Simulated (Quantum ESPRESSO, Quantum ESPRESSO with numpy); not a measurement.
Entries from a set of simulations; values are calculated unless marked as measured.

```
! title: Band extrema and thermoelectric coefficients of Ga4As3P (ordered alloy, x = 0.25, cubic ordering, run in its primitive cell, cell built by hand)
! method: DFT PBEsol, scalar-relativistic, plane waves, GBRV ultrasoft pseudopotentials
! program: Quantum ESPRESSO 7.5 and Quantum ESPRESSO with numpy post-processing
! settings of one run: cutoff 45 Ry, 4×4×4 k-mesh, fixed occupations, SCF threshold 1.00e-11 Ry
! cost: 6 runs, 27 min in all on 4 MPI ranks of Arm Neoverse N1, shared host (the runs of this entry)
! notes: The structure was built from a prototype and need not be the compound’s stable phase. The valence top is 3-fold degenerate, so holes have several branches whose masses depend on direction. Spin–orbit coupling, left out here, would split a branch off, which lowers the hole density of states and the p-type Seebeck coefficient. Semilocal functionals usually give gaps that are too small, and light masses that are too light along with them. Spin–orbit coupling is left out, which can shift and split bands of the heavier elements.
! gap: 0.759 eV, direct
! valence-band maximum: Γ
! conduction-band minimum: Γ
! electron masses (mₑ): 0.046, 0.046, 0.046
! hole masses along [100], from the top branch down (mₑ): 0.347, 0.347, 0.0451
! hole masses along [111], from the top branch down (mₑ): 0.811, 0.811, 0.0393
! Seebeck coefficient at 300 K, p-type 1e19 cm⁻³ (x, y, z): 330, 330, 330 µV/K
CELL_PARAMETERS angstrom
5.59772 0.00000 0.00000
0.00000 5.59772 0.00000
0.00000 0.00000 5.59772
ATOMIC_POSITIONS crystal
P 0.00000 0.00000 0.00000
As 0.00000 0.50000 0.50000
As 0.50000 0.00000 0.50000
As 0.50000 0.50000 0.00000
Ga 0.24531 0.24531 0.24531
Ga 0.24531 0.75469 0.75469
Ga 0.75469 0.24531 0.75469
Ga 0.75469 0.75469 0.24531
```

[Launcher and loader lines and one remark on files are left out of these logs.]

[Logs are printed without paths, hosts, clocks, repeated set-up lines and the standing remarks that a program may print on its own settings, such as how far it seeks lower states.]

[Hosts, paths, dates, database ids (printed as entryN), source tags and the programs' standing remarks are cut or masked in the printed files.]
